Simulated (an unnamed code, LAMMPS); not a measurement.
# How settings change the result for amorphous polycarbonate of ethylene (as short chains C26O24H38) at 300 K (176 atoms), part 3 of 3

Aim: see how far forces, energy, pressure and gap of amorphous polycarbonate of ethylene (as short chains C26O24H38) at 300 K (176 atoms) move when the settings change, and what each change costs. A setting counts as converged where the r.m.s. difference of forces stays under 1 % of the r.m.s. force.

unnamed code; Kohn-Sham DFT, PBE+D4, PAW (set soft_2), plane waves.

The cell: 52 C, 48 O and 76 H. The network of contacts between molecules at the start is that of the classical potential that made the cell. The density was typed from a rule of thumb and may lie off the real one at this temperature. Sampling is at Γ alone, for a cell whose shortest periodic width is 12 Å.

So far. Step 9 (Support functions low): Forces differ from the reference by 6.2 meV/Å r.m.s., 0.65 % of their size, within a tolerance of 1 %; the energy by -4.8 meV/atom and the pressure by -0.032 GPa. It took 2.6 min and 13 cycles; the reference's time can't be set against it, since the two runs asked for unlike analyses. Step 10 (Other settings): Forces differ from the reference by 4.6 meV/Å r.m.s., 0.48 % of their size; the pressure by +0.059 GPa.

## 12. What the reference run shows

The comparisons rest on this run, so its electronic structure is set out here.

Neighbours are counted within 1.34 Å (H-C), 1.85 Å (C-C), 1.73 Å (C-O).

Length of the force by element and coordination:

```
element  coordination  atoms  mean length of the force (eV/Å)  spread  least  most
      C           all     52                             2.00   0.814  0.608  4.44
      C             3     16                             2.03   0.845  0.608  3.77
      C             4     36                             1.98   0.799  0.888  4.44
      H           all     76                            0.977   0.683  0.157  4.72
      O           all     48                             1.50   0.599  0.281  2.87
      O             1     16                             1.57   0.677  0.591  2.87
      O             2     32                             1.46   0.553  0.281  2.45
```

Löwdin charges by element and coordination (they lack the spilled electrons, 0.042 e an atom on average):

```
element  coordination  atoms  mean charge (e)  spread   least     most
      C           all     52            0.143   0.382  -0.465    0.716
      C             3     16            0.702  0.0067   0.693    0.716
      C             4     36           -0.105   0.103  -0.465  -0.0375
      H           all     76            0.202  0.0179   0.163    0.248
      O           all     48           -0.321  0.0798  -0.466   -0.235
      O             1     16           -0.430  0.0224  -0.466   -0.373
      O             2     32           -0.267  0.0224  -0.316   -0.235
```

Density of states as counts of states in windows of 1 eV (from the Fermi level), total and the larger projections:

```
from (eV)  to (eV)  total   O p   C p  H s  O s
      -10       -9   31.1  12.2  12.3  3.2  1.7
       -9       -8   52.0  25.2  16.3  3.5  5.2
       -8       -7   46.1  18.3  18.6  5.3  2.7
       -7       -6   48.8  20.6  19.3  6.1  1.9
       -6       -5   48.8  21.2  17.1  7.5  2.0
       -5       -4   44.2  19.2  13.5  9.3  1.3
       -4       -3   77.0  59.2   9.1  7.3  0.2
       -3       -2   15.9  14.1   1.1  0.5  0.0
       -2        2    0.0   0.0   0.0  0.0  0.0
        2        3   14.2   4.6   6.5  0.9  0.3
        3        4   36.8   8.7  13.9  4.9  1.1
        4        5   33.5   2.4   8.3  7.9  1.7
```

Between -26 and -10 eV lie 208 more states.

The levels nearest the highest filled one (over half full), pooled over k-points and spins:

```
level less the highest filled one (eV)  occupation
                                -0.340           2
                                -0.304           2
                                -0.244           2
                                -0.182           2
                               -0.0961           2
                                     0           2
                                  5.21           0
                                  5.30           0
                                  5.41           0
                                  5.44           0
                                  5.47           0
                                  5.52           0
```

Electrostatic potential energy in the ab plane at fractional z = 0.074, with atoms of C and O and H within 0.2 Å of it. With pseudopotentials it is smooth inside the atoms' cores, unlike the true potential.

Ten even steps from '0' (-45 eV) to '9' (7 eV), each cell a mean:
```
33127899999999984026300589999999983
72016899999999845567300589999999998
87778999999999845898863689999999999
99999999999999999999985699999999999
99999989999999999999999999999999999
99999888899999999999999999999999999
99999988876899999999999999999999999
99999999877899999999999999998778999
99999998412689999999999986675237999
99999997200326999999999863377568999
99999998756767999999888743588999999
96469999989999999997212300279999999
71016889999999999996102521357999999
85201378899999999998667888546999999
98610168899999876787668999989999999
98742589999999841378765799999999999
88500489999999864689873699999986568
88743799999999888899999999998651016
89999999999999866789999999999873137
99999999999999730068999999999998678
99999999999999720058999999999998679
99999999999999731589999999999999999
99999999999999610489999999999999999
78888999999999864468877889999999986
```
Columns run along a (12.4 Å; values clipped at the 3rd and 97th percentile), rows up along b (12.4 Å). Atoms in or near the plane, at fractional coordinates: C at (0.92, 0.25), C at (0.12, 0.40), O at (0.06, 0.47), C at (0.27, 0.61), H at (0.35, 0.58), H at (0.99, 0.98), C at (0.71, 0.51), O at (0.60, 0.49), C at (0.47, 0.16), C at (0.61, 0.95), H at (0.64, 0.32), H at (0.44, 0.91), H at (0.64, 0.87).

Valence density in the ab plane at fractional z = 0.074, with atoms of C and O and H within 0.2 Å of it. It is the smooth field of the valence electrons, not physical close to the nuclei.

Ten steps, logarithmic in the rise over the least value, from '0' (0.0 e/Å³) to '9' (6.5 e/Å³), each cell a mean:
```
77765321000001346666677642000000136
56775321100001466655677631000000023
34554333210001355433467631000000001
12222233311000122111245420000000000
00111223221100000000011100000000000
01223333344320000000000000000110000
01333333466521000000000000012322100
01233223465421000000000123334554200
00111124666542100000001356655675310
00000135677764200000112468755554210
12331123555553100013454567643332100
47874212332221000036898777653210002
69996433321000000136898667776410012
57887655532001222234665445676420002
24567655431012455545554323444210001
23577643210012467654566421111112222
44799741000002456543355420012345554
44688631000012455321122100013567776
32344310000013566532100000012456665
21000000000012467653100011111235653
10000000000002467653100123211135653
10001100000013578642101123211123442
11122221000013688742122222110001111
54444321000002467654445432000000124
```
Columns run along a (12.4 Å), rows up along b (12.4 Å). Atoms in or near the plane, at fractional coordinates: C at (0.92, 0.25), C at (0.12, 0.40), O at (0.06, 0.47), C at (0.27, 0.61), H at (0.35, 0.58), H at (0.99, 0.98), C at (0.71, 0.51), O at (0.60, 0.49), C at (0.47, 0.16), C at (0.61, 0.95), H at (0.64, 0.32), H at (0.44, 0.91), H at (0.64, 0.87).

Mean Löwdin charges: C +0.14, H +0.20, O -0.32 e (they miss 1.3 % of the electrons, so they add up to more than the cell's charge). The largest share in the top eV of filled states is O p (83 % of the projected weight), and in the lowest eV of empty states C p (49 % of the projected weight).

## 13. Local order

Bonds and neighbours are counted at the geometry of the runs.

Density 1.28 g/cm³, 10.81 Å³ an atom.

Pair distribution functions g(r), in bins of 0.2 Å:

```
r (Å)  total   H-H    H-C   H-O   C-C   C-O   O-O
 0.90   0.05  0.00   0.20  0.00  0.00  0.00  0.00
 1.10   3.12  0.00  11.90  0.00  0.00  0.44  0.00
 1.30   1.36  0.00   0.00  0.00  0.00  8.45  0.00
 1.50   1.09  0.00   0.00  0.00  4.42  4.37  0.00
 1.70   0.54  2.89   0.00  0.00  0.00  0.00  0.00
 1.90   0.32  0.92   0.10  0.54  0.00  0.00  0.00
 2.10   1.39  0.24   2.17  2.85  0.24  0.00  1.28
 2.30   1.19  0.53   0.87  0.57  2.90  0.67  4.93
 2.50   1.08  1.44   0.88  1.43  0.36  1.32  0.00
 2.70   0.94  1.16   0.58  1.70  0.00  0.97  0.27
 2.90   0.60  0.68   0.57  1.00  0.26  0.25  0.39
 3.10   0.77  1.40   0.77  0.54  0.69  0.44  0.70
 3.30   0.65  0.41   0.80  0.87  0.20  0.75  0.31
 3.50   0.95  0.71   1.02  0.93  0.32  1.40  1.13
 3.70   0.86  0.78   0.95  1.03  0.62  0.71  0.81
 3.90   0.93  0.83   0.95  1.16  0.83  0.73  0.95
 4.10   1.02  0.84   0.93  1.15  1.03  1.22  0.89
 4.30   1.07  1.26   0.88  1.15  1.08  1.11  0.89
 4.50   1.12  1.00   1.15  0.95  1.58  1.25  0.98
 4.70   1.08  1.07   1.12  1.13  1.45  0.77  0.96
 4.90   1.07  1.08   1.07  1.02  1.17  1.11  1.04
 5.10   1.09  1.02   1.17  1.07  1.06  1.18  0.93
 5.30   1.07  0.93   1.15  0.93  1.16  1.20  1.21
 5.50   1.01  1.02   1.06  0.96  1.28  0.92  0.83
 5.70   1.08  1.10   1.04  1.08  1.28  0.94  1.31
 5.90   1.04  1.07   1.17  0.94  1.25  0.88  1.03
 6.10   1.00  1.10   1.00  0.94  0.80  1.04  1.13
```

Bonds by pair of elements; cutoffs follow the first minimum of g(r), held within bounds set by covalent radii, and pairs that aren't listed don't count as bonded:

```
pair A-B  cutoff (Å)  bonds  mean length (Å)  spread (Å)  shortest (Å)  B about A  A about B
     H-C        1.34     76             1.10       0.031         0.992          1       1.46
     C-C        1.85     18             1.51        0.04          1.40      0.692      0.692
     C-O        1.73     80             1.36       0.082          1.17       1.54       1.67
```

How many atoms have how many bonded neighbours:

```
element  mean   1   2   3   4
      C  3.69   0   0  16  36
      H     1  76   0   0   0
      O  1.67  16  32   0   0
```

Bond angles (no mean is given where the spread exceeds 20°):

```
angle  count  mean (°)  spread (°)
C-C-H     74       110           4
H-C-O     66       109         4.8
O-C-O     48       120         8.7
H-C-H     44       107         4.8
C-O-C     32       113           3
```

Bond length by coordination (bonds to H left out):

```
element  coordination  atoms  mean bond length (Å)
      C             3     16                  1.31
      C             4     36                  1.47
      O             1     16                  1.22
      O             2     32                  1.39
```

First main peaks of g(r), for some of the pairs, lie near 1.8 Å (H-H), 1.1 Å (H-C), 2.1 Å (H-O), 1.5 Å (C-C), 1.4 Å (C-O) and 2.3 Å (O-O). With the cutoffs above, 69 % of C atoms have 4, all H atoms have 1 and 67 % of O atoms have 2 bonded neighbours. The C-C-H angle averages 110° with a spread of 4°.

Local excerpt of 13 atoms (numbers count through the whole input) about H78, which bears the longest force; x, y, z are measured from there.

```
atom      x      y      z  distance (Å)  bonds  Löwdin charge (e)     Fx     Fy  Fz (eV/Å)
 H78   0.00   0.00   0.00          0.00      1               0.23  -3.50  -2.92       1.22
 C42   0.71   0.60  -0.34          0.99      4              -0.07   2.77   1.55       0.35
 H79   1.62   0.07  -0.25          1.64      1               0.20   1.49  -0.62       0.49
 O41   0.55   0.98  -1.64          1.99      2              -0.25  -0.84   1.24      -1.93
 C43   0.65   1.84   0.44          2.00      4              -0.05   1.90   0.54       0.40
 C39  -0.13   0.05  -2.29          2.30      3               0.72  -0.49  -0.88      -2.00
 O44   0.67   1.46   1.80          2.41      2              -0.26  -0.56  -0.46       0.29
 H80  -0.19   2.43   0.16          2.44      1               0.21  -0.87   0.60      -0.03
 O40   0.00  -1.14  -2.17          2.45      1              -0.43  -0.14  -0.36       0.57
 H57   0.18  -1.52   1.96          2.48      1               0.21  -0.57   0.83      -0.85
 H81   1.58   2.39   0.30          2.88      1               0.18   0.09   0.67      -0.45
 O38  -0.96   0.63  -3.20          3.40      2              -0.27   0.62   1.15       1.43
O116  -3.28   0.90   0.10          3.41      1              -0.44  -0.48   0.46       1.23
```

The column of bonds counts only the pairs H-C within 1.34 Å, C-C within 1.85 Å, C-O within 1.73 Å; other neighbours, such as metal atoms beside each other in a compound, aren't counted, and periodic images can show an atom twice.

## 14. Summary of results

- free energy per atom: -235.6470 eV/atom
- pressure: 0.8241 GPa
- r.m.s. force component: 0.9482 eV/Å
- gap (highest filled to lowest empty level): 5.211 eV
- wall time of the 8 DFT runs: 7 min

What this shows: Tightening the reference moves its forces by 0.0013 % with the preset high at the same cutoff, within the tolerance. No finished run tests a higher cutoff or a denser k-mesh on its own, so convergence there is open. Of the other numerical variants, support functions low (0.65 %) stays within 1 % of the reference; cutoff 300 eV (12 %) lies over 1 %. Among the changes of functional, dispersion, potentials or spin set against this reference that can be judged, functional BLYP+D4 moves the forces most, by 133 meV/Å r.m.s. (14 %). Left aside here: hamiltonian.dispersion = "d3bjatm", scf.initial_density.chi_scale = 0.3, scf.occupations.method = "fermi_dirac" and scf.occupations.width = 0.05 (4.6 meV/Å). At 176 atoms the run with support functions low takes roughly 4.1 times the time of plane waves (whose run also made extra analyses, so the like-for-like ratio is larger), in 13 SCF cycles against 10. Differences between support functions and plane waves include what basis error the plane-wave run still has.

The highest filled and lowest empty levels differ by 5.21 eV (at Γ alone); a semilocal functional tends to put such gaps too low. In a disordered cell it changes from sample to sample, and tail or defect levels can set it. With the cutoffs above, 69 % of C atoms have 4, all H atoms have 1 and 67 % of O atoms have 2 bonded neighbours.

What to keep in mind: The force components of 0.95 eV/Å r.m.s. hold both thermal displacement and the mismatch between the potential that made the cell and DFT, above all in bond lengths inside molecules. The pressure of a single frame lacks the kinetic term.

Wall times in the study that this comes from, which may hold more runs than are used here (H19C13O12, 176 atoms), on shared hosts:

| program | run | level | k-mesh | cutoff | hardware | runs | wall time |
| --- | --- | --- | --- | --- | --- | --- | --- |
| unnamed code | SCF and DOS | PBE+D4 | 1×1×1 | 420 eV | 4 threads of Arm Neoverse V2 | 2 | 38 to 42 s each |
| unnamed code | SCF and DOS | RPBE+D4 | 1×1×1 | 420 eV | 4 threads of Arm Neoverse V2 | 1 | 36 s |
| unnamed code | SCF and DOS | PBE+D3(BJ) | 1×1×1 | 420 eV | 4 threads of Arm Neoverse V2 | 2 | 32 to 51 s each |
| unnamed code | SCF and DOS (altered settings) | PBE+D4 | 1×1×1 | 300 eV | 4 threads of Arm Neoverse V2 | 1 | 25 s |
| unnamed code | SCF and DOS | BLYP+D4 | 1×1×1 | 420 eV | 4 threads of Arm Neoverse V2 | 1 | 37 s |
| unnamed code | SCF and DOS | PBE+D4, low-accuracy support functions | 1×1×1 | 420 eV | 4 threads of Arm Neoverse V2 | 1 | 2.6 min |

[Logs are printed without paths, hosts, clocks, repeated set-up lines and the standing remarks that a program may print on its own settings, such as how far it seeks lower states.]

[Hosts, paths, dates, database ids (printed as entryN), source tags and the programs' standing remarks are cut or masked in the printed files.]
